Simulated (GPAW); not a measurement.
## Screening of a field by YI3 monolayer

Wanted: the out-of-plane polarisability of YI3 monolayer.

Method: GPAW, PAW setups; layer in a repeated cell with vacuum, relaxation of atoms and in-plane cell, in the first sound run; inputs show where later runs differ, in GPAW 26.7.0.

### 1. The starting structure

The cell holds 8 atoms: 6 I and 2 Y. Its edges and angles: a = 8.093 Å, b = 8.093 Å, c = 21.690 Å, α = 90.0°, β = 90.0°, γ = 120.0°. Vacuum lies along c.

### 2. Relaxing the atoms

Forces are removed first; all later runs use this geometry.

The input, run.py:

```python
import json
import numpy as np
from ase import Atoms
from ase.filters import FrechetCellFilter
from ase.optimize import BFGS
from gpaw import GPAW, PW

slab = Atoms(
    ['I', 'I', 'I', 'Y', 'Y', 'I', 'I', 'I'],
    positions=[
        [5.17920, 0.00000, 9.00000],
        [-2.58960, 4.48532, 9.00000],
        [1.45665, 2.52299, 9.00000],
        [-0.00000, 4.67221, 10.84509],
        [4.04625, 2.33610, 10.84509],
        [2.91330, 0.00000, 12.69018],
        [-1.45665, 2.52299, 12.69018],
        [2.58960, 4.48532, 12.69018]],
    cell=[[8.0925, 0.0, 0.0], [-4.04625, 7.00831, 0.0], [0.0, 0.0, 21.6902]],
    pbc=[True, True, True])

slab.calc = GPAW(mode=PW(600), xc='PBE', kpts={'size': (6, 6, 1), 'gamma': True},
                 occupations={'name': 'fermi-dirac', 'width': 0.05}, nbands='160%',
                 convergence={'density': 1e-05}, maxiter=200,
                 symmetry={'tolerance': 1e-3}, txt='slab.txt')
result = {}
# The in-plane cell is free; stress needs a cell that repeats along all three vectors
path = []
opt = BFGS(FrechetCellFilter(slab, mask=[1, 1, 0, 0, 0, 1]), maxstep=0.2)
opt.attach(lambda: path.append((slab.get_potential_energy(), slab.positions.tolist(), slab.get_forces().tolist())))
result['relaxed'] = bool(opt.run(fmax=0.02, steps=45))
result['path'] = path
result['cell'] = slab.cell.tolist()
print('in-plane lattice', slab.cell.cellpar().round(4)[[0, 1, 5]])
energy = slab.get_potential_energy()
fermi = slab.calc.get_fermi_level()
v = slab.calc.get_electrostatic_potential().mean((0, 1)) - fermi
n = slab.calc.get_pseudo_density().mean((0, 1))
L = slab.cell[2, 2]
z = np.arange(len(v)) * L / len(v)
low, high = slab.positions[:, 2].min(), slab.positions[:, 2].max()
below, above = np.interp([low - 6.8, high + 6.8], z, v)
slopes = [np.interp(x, z, np.gradient(v, z)) for x in (low - 6.8, high + 6.8)]
eps = np.array([[slab.calc.get_eigenvalues(k, s) for k in range(len(slab.calc.get_ibz_k_points()))]
                for s in range(slab.calc.get_number_of_spins())]) - fermi
top, bottom = eps[eps < 0].max(), eps[eps > 0].min()
dipole = slab.get_dipole_moment()[2]
print(f'energy {energy:.4f} eV, Fermi level {fermi:.4f} eV, dipole {dipole:.5f} e A')
print(f'potential 6.8 A off the faces, from the Fermi level: lower {below:.4f} eV, upper {above:.4f} eV')
print(f'slope of the potential there: lower {slopes[0]:.5f}, upper {slopes[1]:.5f} eV/A')
print(f'nearest levels on the mesh: {top:.4f} and {bottom:.4f} eV')
print('magnetic moment', round(slab.get_magnetic_moment(), 3))
result.update(energy=energy, fermi=fermi, dipole=dipole, below=below, above=above, slopes=slopes, edges=[top, bottom],
              z=z.tolist(), v=v.tolist(), n=n.tolist(), positions=slab.positions.tolist(),
              forces=slab.get_forces(apply_constraint=False).tolist(), moments=slab.get_magnetic_moments().tolist())
json.dump(result, open('result.json', 'w'))
```

Run with:

```console
$ OMP_NUM_THREADS=1 OPENBLAS_NUM_THREADS=1 python run.py
```

Log:

```text
Step          Energy          fmax
BFGS:    0      -29.529530        0.900740
BFGS:    1      -29.593592        0.852763
BFGS:    2      -29.971497        0.245324
BFGS:    3      -29.990945        0.176276
BFGS:    4      -29.992328        0.149845
BFGS:    5      -29.994942        0.113193
BFGS:    6      -30.000821        0.121179
BFGS:    7      -30.010960        0.137044
BFGS:    8      -30.021629        0.102459
BFGS:    9      -30.026428        0.049251
BFGS:   10      -30.027385        0.033689
BFGS:   11      -30.027563        0.032503
BFGS:   12      -30.027820        0.031512
BFGS:   13      -30.028439        0.033597
BFGS:   14      -30.029748        0.052154
BFGS:   15      -30.031751        0.061543
BFGS:   16      -30.033619        0.045308
BFGS:   17      -30.034414        0.014290
in-plane lattice [  7.7085   7.7085 120.    ]
energy -30.0344 eV, Fermi level -2.4545 eV, dipole -0.00016 e A
potential 6.8 A off the faces, from the Fermi level: lower 5.0248 eV, upper 5.0254 eV
slope of the potential there: lower -0.00015, upper -0.00009 eV/A
nearest levels on the mesh: -1.6018 and 1.5455 eV
magnetic moment 0.0
```

Run time: 83 min. Hardware: 1 thread of Arm Neoverse V1, shared host; peak memory 1.4 GiB.

This step gave:

```
dipole along the normal                    : -1.63e-4 e·Å
levels nearest the Fermi level on the mesh : -1.602, 1.546 eV from the Fermi level
```

The electrostatic potential energy of an electron (without an applied field's), less the Fermi level, planar mean by z:

| z (Å) | electrostatic potential energy of an electron (without an applied field's), less the Fermi level, planar mean (eV) |
| --- | --- |
| 0.0 | 5.03 |
| 0.5 | 5.03 |
| 1.0 | 5.03 |
| 1.5 | 5.02 |
| 2.0 | 5.02 |
| 2.5 | 5.02 |
| 3.0 | 5.02 |
| 3.5 | 5.02 |
| 4.0 | 5.02 |
| 4.5 | 5.02 |
| 5.0 | 5.02 |
| 5.5 | 5.02 |
| 6.0 | 5.02 |
| 6.5 | 5.00 |
| 7.0 | 4.93 |
| 7.5 | 4.60 |
| 8.0 | 3.14 |
| 8.5 | -2.41 |
| 9.0 | -11.7 |
| 9.5 | -6.69 |
| 10.0 | -1.33 |
| 10.5 | -3.92 |
| 11.0 | -5.41 |
| 11.5 | -1.61 |
| 12.0 | -3.61 |
| 12.5 | -11.7 |
| 13.0 | -6.30 |
| 13.5 | 1.76 |
| 14.0 | 4.27 |
| 14.5 | 4.86 |
| 15.0 | 4.99 |
| 15.5 | 5.02 |
| 16.0 | 5.02 |
| 16.5 | 5.03 |
| 17.0 | 5.03 |
| 17.5 | 5.03 |
| 18.0 | 5.03 |
| 18.5 | 5.03 |
| 19.0 | 5.03 |
| 19.5 | 5.03 |
| 20.0 | 5.03 |
| 20.5 | 5.03 |
| 21.0 | 5.03 |
| 21.5 | 5.03 |

The pseudo valence density, planar mean oscillates, so the rows of the table below give means over windows of 1 Å about each position, cut where the curve ends. Its maxima inside the range that stand out by 2 % of the span (Å: e/Å³): 8.7: 0.221, 9.5: 0.250, 10.8: 0.362, 12.1: 0.250, 13.0: 0.221. Its minima: 9.0: 0.116, 10.1: 0.195, 11.6: 0.195, 12.7: 0.116.

Table of pseudo valence density, planar mean by z; means over each step:

z (Å), pseudo valence density, planar mean (e/Å³) and a bar:
```
        5      0.000 
        6      0.000 
        7      0.007 #
        8      0.099 ##########
        9      0.178 ##################
       10      0.225 #######################
       11      0.297 ##############################
       12      0.213 #####################
       13      0.172 #################
       14      0.049 #####
       15      0.003 
       16      0.000 
       17      0.000
```

The relaxation lowered the energy of the cell by 0.505 eV (energies extrapolated to zero smearing; the optimiser's log prints free energies). The largest force left on a free atom is 0.0082 eV/Å.

### 3. The slab's potential

With the geometry fixed, the planar mean of the potential gives the vacuum level on each side.

This step: GPAW, PAW setups; slab in vacuum (GPAW 26.7.0).

The cell differs from the one that the last finished run ended in (c 21.690 → 21.532 Å).

The input, run.py:

```python
import json
import numpy as np
from ase import Atoms
from gpaw import GPAW, PW

slab = Atoms(
    ['I', 'I', 'I', 'Y', 'Y', 'I', 'I', 'I'],
    positions=[
        [4.95142, 0.00000, 9.00000],
        [-2.47571, 4.28806, 9.00000],
        [1.37853, 2.38769, 9.00000],
        [-0.00000, 4.45050, 10.76608],
        [3.85424, 2.22525, 10.76608],
        [2.75707, 0.00000, 12.53216],
        [-1.37853, 2.38769, 12.53216],
        [2.47571, 4.28806, 12.53216]],
    cell=[[7.70849, 0.0, 0.0], [-3.85424, 6.67575, 0.0], [0.0, 0.0, 21.5322]],
    pbc=[True, True, False])

slab.calc = GPAW(mode=PW(400), xc='PBE', kpts={'size': (6, 6, 1), 'gamma': True},
                 occupations={'name': 'fermi-dirac', 'width': 0.05}, nbands='160%',
                 convergence={'density': 1e-05}, maxiter=200,
                 poissonsolver={'dipolelayer': 'xy'},
                 symmetry={'tolerance': 1e-3}, txt='slab.txt')
result = {}
energy = slab.get_potential_energy()
fermi = slab.calc.get_fermi_level()
v = slab.calc.get_electrostatic_potential().mean((0, 1)) - fermi
n = slab.calc.get_pseudo_density().mean((0, 1))
L = slab.cell[2, 2]
z = np.arange(len(v)) * L / len(v)
low, high = slab.positions[:, 2].min(), slab.positions[:, 2].max()
below, above = np.interp([low - 6.8, high + 6.8], z, v)
slopes = [np.interp(x, z, np.gradient(v, z)) for x in (low - 6.8, high + 6.8)]
eps = np.array([[slab.calc.get_eigenvalues(k, s) for k in range(len(slab.calc.get_ibz_k_points()))]
                for s in range(slab.calc.get_number_of_spins())]) - fermi
top, bottom = eps[eps < 0].max(), eps[eps > 0].min()
dipole = slab.get_dipole_moment()[2]
print(f'energy {energy:.4f} eV, Fermi level {fermi:.4f} eV, dipole {dipole:.5f} e A')
print(f'potential 6.8 A off the faces, from the Fermi level: lower {below:.4f} eV, upper {above:.4f} eV')
print(f'slope of the potential there: lower {slopes[0]:.5f}, upper {slopes[1]:.5f} eV/A')
print(f'nearest levels on the mesh: {top:.4f} and {bottom:.4f} eV')
print('magnetic moment', round(slab.get_magnetic_moment(), 3))
result.update(energy=energy, fermi=fermi, dipole=dipole, below=below, above=above, slopes=slopes, edges=[top, bottom],
              z=z.tolist(), v=v.tolist(), n=n.tolist(), positions=slab.positions.tolist(),
              forces=slab.get_forces(apply_constraint=False).tolist(), moments=slab.get_magnetic_moments().tolist())
json.dump(result, open('result.json', 'w'))
```

Log:

```text
energy -29.9923 eV, Fermi level -2.3116 eV, dipole -0.00090 e A
potential 6.8 A off the faces, from the Fermi level: lower 4.8984 eV, upper 4.9036 eV
slope of the potential there: lower -0.00004, upper 0.00004 eV/A
nearest levels on the mesh: -1.7258 and 1.4210 eV
magnetic moment 0.0
```

The job ended after 2.5 min (1 thread; peak memory 0.52 GiB).

This step gave:

```yaml
dipole_along_the_normal: -9.04e-4 e·Å
levels_nearest_the_fermi_level_on_the_mesh: -1.726, 1.421 eV from the Fermi level
upper_work_function: 4.904 eV
lower_work_function: 4.898 eV
upper_ionisation_energy: 6.629 eV
```

Electrostatic potential energy of an electron (without an applied field's), less the Fermi level, planar mean against z:

z (Å), electrostatic potential energy of an electron (without an applied field's), less the Fermi level, planar mean (eV) and a bar from the least value:
```
      0.0        4.9 ##############################
      0.5        4.9 ##############################
      1.0        4.9 ##############################
      1.5        4.9 ##############################
      2.0        4.9 ##############################
      2.5        4.9 ##############################
      3.0        4.9 ##############################
      3.5        4.9 ##############################
      4.0        4.9 ##############################
      4.5        4.9 ##############################
      5.0        4.9 ##############################
      5.5        4.9 ##############################
      6.0        4.9 ##############################
      6.5        4.9 ##############################
      7.0        4.8 ##############################
      7.5        4.4 #############################
      8.0        2.5 ##########################
      8.5       -4.1 ##############
      9.0      -12.1 
      9.5       -5.4 ############
     10.0       -1.4 ###################
     10.5       -4.7 #############
     11.0       -5.0 #############
     11.5       -1.5 ###################
     12.0       -4.9 #############
     12.5      -12.2 
     13.0       -4.7 #############
     13.5        2.3 #########################
     14.0        4.3 #############################
     14.5        4.8 ##############################
     15.0        4.9 ##############################
     15.5        4.9 ##############################
     16.0        4.9 ##############################
     16.5        4.9 ##############################
     17.0        4.9 ##############################
     17.5        4.9 ##############################
     18.0        4.9 ##############################
     18.5        4.9 ##############################
     19.0        4.9 ##############################
     19.5        4.9 ##############################
     20.0        4.9 ##############################
     20.5        4.9 ##############################
     21.0        4.9 ##############################
```

The pseudo valence density, planar mean oscillates, so the rows of the table below give means over windows of 1 Å about each position, cut where the curve ends. Its maxima inside the range that stand out by 2 % of the span (Å: e/Å³): 8.6: 0.218, 9.5: 0.251, 10.8: 0.370, 12.1: 0.251, 12.9: 0.218. Its minima: 9.0: 0.117, 10.1: 0.198, 11.4: 0.198, 12.5: 0.117.

Pseudo valence density, planar mean against z; means over each step:

z (Å), pseudo valence density, planar mean (e/Å³) and a bar:
```
        5      0.000 
        6      0.000 
        7      0.009 #
        8      0.115 ############
        9      0.179 ###################
       10      0.230 ########################
       11      0.290 ##############################
       12      0.207 #####################
       13      0.171 ##################
       14      0.041 ####
       15      0.002 
       16      0.000 
       17      0.000
```

The layer is gapped, so the Fermi level lies somewhere inside the gap, set by smearing and numerics, and these work functions are no property of the material; the band edges below the vacuum level are. The potential is flat to 3.5e-5 eV/Å where it is read, so the vacuum is wide enough.

### 4. In a field

A uniform field along the normal polarises the slab; the atoms stay fixed, so this is the electronic response alone.

Edit run.py of step 3 so:

```diff
@@ -4,2 +4,3 @@
 from gpaw import GPAW, PW
+from gpaw.external import ConstantElectricField
 
@@ -23,2 +24,3 @@
                  poissonsolver={'dipolelayer': 'xy'},
+                 external=ConstantElectricField(-0.2, [0, 0, 1]),
                  symmetry={'tolerance': 1e-3}, txt='slab.txt')
```

Log:

```text
energy -30.0220 eV, Fermi level -2.4513 eV, dipole -0.29760 e A
potential 6.8 A off the faces, from the Fermi level: lower 4.5183 eV, upper 5.5647 eV
slope of the potential there: lower -0.00003, upper 0.00004 eV/A
nearest levels on the mesh: -1.5802 and 1.5588 eV
magnetic moment 0.0
```

Elapsed: 6.8 min, on 1 thread; peak memory 0.87 GiB.

Numbers from this step:

```yaml
dipole_along_the_normal: -0.2976 e·Å
levels_nearest_the_fermi_level_on_the_mesh: -1.580, 1.559 eV from the Fermi level
potential_below_the_slab_the_applied_field_s_own_ramp_left_out: 4.518 eV from the Fermi level
potential_above_the_slab_the_applied_field_s_own_ramp_left_out: 5.565 eV from the Fermi level
```

The electrostatic potential energy of an electron (without an applied field's), less the Fermi level, planar mean by z:

z (Å), electrostatic potential energy of an electron (without an applied field's), less the Fermi level, planar mean (eV) and a bar from the least value:
```
        0        5.0 #############################
        1        4.5 ############################
        2        4.5 ############################
        3        4.5 ############################
        4        4.5 ############################
        5        4.5 ############################
        6        4.5 ############################
        7        4.4 ############################
        8        2.2 ########################
        9      -12.3 
       10       -1.4 ##################
       11       -4.8 #############
       12       -4.6 #############
       13       -4.2 ##############
       14        4.9 #############################
       15        5.5 ##############################
       16        5.6 ##############################
       17        5.6 ##############################
       18        5.6 ##############################
       19        5.6 ##############################
       20        5.6 ##############################
       21        5.6 ##############################
```

Force by atom:

```csv
atom,x (eV/Å),y (eV/Å),z (eV/Å),size
I1,-0.024,0.000,0.045,0.052
I2,0.012,-0.021,0.045,0.052
I3,0.012,0.021,0.045,0.052
Y4,0.000,0.000,-0.130,0.130
Y5,0.000,0.000,-0.130,0.130
I6,-0.012,0.000,0.041,0.043
I7,0.006,-0.010,0.041,0.043
I8,0.006,0.010,0.041,0.043
```

The dipole is now -0.298 e Å, against -9.0e-4 in the run without a field.

### 5. Field on

Edit run.py of step 4 so:

```diff
@@ -24,3 +24,3 @@
                  poissonsolver={'dipolelayer': 'xy'},
-                 external=ConstantElectricField(-0.2, [0, 0, 1]),
+                 external=ConstantElectricField(-0.1, [0, 0, 1]),
                  symmetry={'tolerance': 1e-3}, txt='slab.txt')
```

Log:

```text
energy -29.9997 eV, Fermi level -2.5081 eV, dipole -0.14878 e A
potential 6.8 A off the faces, from the Fermi level: lower 4.8361 eV, upper 5.3592 eV
slope of the potential there: lower -0.00004, upper 0.00004 eV/A
nearest levels on the mesh: -1.5278 and 1.6170 eV
magnetic moment 0.0
```

It took 7.4 min on 1 thread; peak memory 0.87 GiB.

This step gave:

| Property | Result |
| --- | --- |
| dipole along the normal | -0.1488 e·Å |
| levels nearest the Fermi level on the mesh | -1.528, 1.617 eV from the Fermi level |
| potential below the slab, the applied field's own ramp left out | 4.836 eV from the Fermi level |
| potential above the slab, the applied field's own ramp left out | 5.359 eV from the Fermi level |

Electrostatic potential energy of an electron (without an applied field's), less the Fermi level, planar mean against z:

| z (Å) | electrostatic potential energy of an electron (without an applied field's), less the Fermi level, planar mean (eV) |
| --- | --- |
| 0.0 | 5.10 |
| 0.5 | 4.84 |
| 1.0 | 4.84 |
| 1.5 | 4.84 |
| 2.0 | 4.84 |
| 2.5 | 4.84 |
| 3.0 | 4.84 |
| 3.5 | 4.84 |
| 4.0 | 4.84 |
| 4.5 | 4.84 |
| 5.0 | 4.84 |
| 5.5 | 4.83 |
| 6.0 | 4.83 |
| 6.5 | 4.81 |
| 7.0 | 4.72 |
| 7.5 | 4.31 |
| 8.0 | 2.49 |
| 8.5 | -4.06 |
| 9.0 | -12.1 |
| 9.5 | -5.33 |
| 10.0 | -1.29 |
| 10.5 | -4.55 |
| 11.0 | -4.78 |
| 11.5 | -1.23 |
| 12.0 | -4.61 |
| 12.5 | -11.8 |
| 13.0 | -4.36 |
| 13.5 | 2.70 |
| 14.0 | 4.75 |
| 14.5 | 5.22 |
| 15.0 | 5.33 |
| 15.5 | 5.35 |
| 16.0 | 5.36 |
| 16.5 | 5.36 |
| 17.0 | 5.36 |
| 17.5 | 5.36 |
| 18.0 | 5.36 |
| 18.5 | 5.36 |
| 19.0 | 5.36 |
| 19.5 | 5.36 |
| 20.0 | 5.36 |
| 20.5 | 5.36 |
| 21.0 | 5.36 |

Force by atom:

```csv
atom,x (eV/Å),y (eV/Å),z (eV/Å),size
I1,-0.0154,0.0000,0.0252,0.0295
I2,0.0077,-0.0133,0.0252,0.0295
I3,0.0077,0.0133,0.0252,0.0295
Y4,0.0000,0.0000,-0.0648,0.0648
Y5,0.0000,0.0000,-0.0648,0.0648
I6,-0.0029,0.0000,0.0181,0.0184
I7,0.0014,-0.0025,0.0181,0.0184
I8,0.0014,0.0025,0.0181,0.0184
```

The dipole is now -0.149 e Å, against -9.0e-4 in the run without a field.

### 6. In a field

Edit run.py of step 5 so:

```diff
@@ -24,3 +24,3 @@
                  poissonsolver={'dipolelayer': 'xy'},
-                 external=ConstantElectricField(-0.1, [0, 0, 1]),
+                 external=ConstantElectricField(-0.05, [0, 0, 1]),
                  symmetry={'tolerance': 1e-3}, txt='slab.txt')
```

Log:

```text
energy -29.9941 eV, Fermi level -2.5291 eV, dipole -0.07438 e A
potential 6.8 A off the faces, from the Fermi level: lower 4.9878 eV, upper 5.2494 eV
slope of the potential there: lower -0.00004, upper 0.00004 eV/A
nearest levels on the mesh: -1.5080 and 1.6384 eV
magnetic moment 0.0
```

Run time: 6.3 min. Hardware: 1 thread; peak memory 0.87 GiB.

Table of electrostatic potential energy of an electron (without an applied field's), less the Fermi level, planar mean by z:

```csv
z (Å),"electrostatic potential energy of an electron (without an applied field's), less the Fermi level, planar mean (eV)"
0,5.12
1,4.99
2,4.99
3,4.99
4,4.99
5,4.99
6,4.98
7,4.87
8,2.62
9,-12.0
10,-1.24
11,-4.77
12,-4.64
13,-4.43
14,4.65
15,5.22
16,5.25
17,5.25
18,5.25
19,5.25
20,5.25
21,5.25
```

### 7. Field on

Edit run.py of step 6 so:

```diff
@@ -24,3 +24,3 @@
                  poissonsolver={'dipolelayer': 'xy'},
-                 external=ConstantElectricField(-0.05, [0, 0, 1]),
+                 external=ConstantElectricField(0.05, [0, 0, 1]),
                  symmetry={'tolerance': 1e-3}, txt='slab.txt')
```

Log:

```text
energy -29.9941 eV, Fermi level -2.5291 eV, dipole 0.07438 e A
potential 6.8 A off the faces, from the Fermi level: lower 5.2494 eV, upper 4.9878 eV
slope of the potential there: lower -0.00004, upper 0.00004 eV/A
nearest levels on the mesh: -1.5079 and 1.6384 eV
magnetic moment 0.0
```

Wall time 6.4 min (1 thread); peak memory 0.87 GiB.

(Part 1 of 2 ends here.)

[Logs are printed without paths, hosts, clocks, repeated set-up lines and the standing remarks that a program may print on its own settings, such as how far it seeks lower states.]

[Hosts, paths, dates, database ids (printed as entryN), source tags and the programs' standing remarks are cut or masked in the printed files.]
